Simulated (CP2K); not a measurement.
Two runs for the O K edge of benzofuran. Run A: CP2K XAS_TDP, all-electron GAPW, PBEh(45%), aug-cc-pVDZ, TDA, no relativity. Run B differs in one setting.

First lines with a strength over 0.0015. A:

| atom | energy (eV) | states | strength, one atom |
| --- | --- | --- | --- |
| O5 (bonded to 2 C) | 530.98 | 1 | 0.0222 |
|  | 532.74 | 1 | 0.0020 |
|  | 533.86 | 1 | 0.0114 |
|  | 534.02 | 1 | 0.0105 |
|  | 534.18 | 1 | 0.0026 |

B:

| atom | energy (eV) | states | strength, one atom |
| --- | --- | --- | --- |
| O5 (bonded to 2 C) | 533.62 | 1 | 0.0224 |
|  | 535.55 | 1 | 0.0016 |
|  | 536.15 | 1 | 0.0056 |
|  | 536.43 | 1 | 0.0218 |
|  | 536.73 | 1 | 0.0080 |

Which was it: the basis, scalar relativity switched on, GW2X switched on, the functional?

The functional (functional from PBEh(45%) to BHandHLYP; the lines alone don't name the new value). A functional moves all lines by electronvolts and changes their spacings and strengths. Against PBEh(45%) in aug-cc-pVDZ, the leading line moves by +2.64 eV, to 533.62 eV. The next line of O5 over the strength cut lies 1.93 eV higher, against 1.76.

Run times and hardware (CP2K, core-level spectrum, C8H6O, 15 atoms, basis aug-cc-pVDZ), all on 2 threads of Arm Neoverse V2, shared host:

| level | wall time |
| --- | --- |
| PBEh(45%), all-electron | 2.3 min |
| BHandHLYP, all-electron | 2.5 min |

[Hosts, paths, dates, database ids (printed as entryN), source tags and the programs' standing remarks are cut or masked in the printed files.]
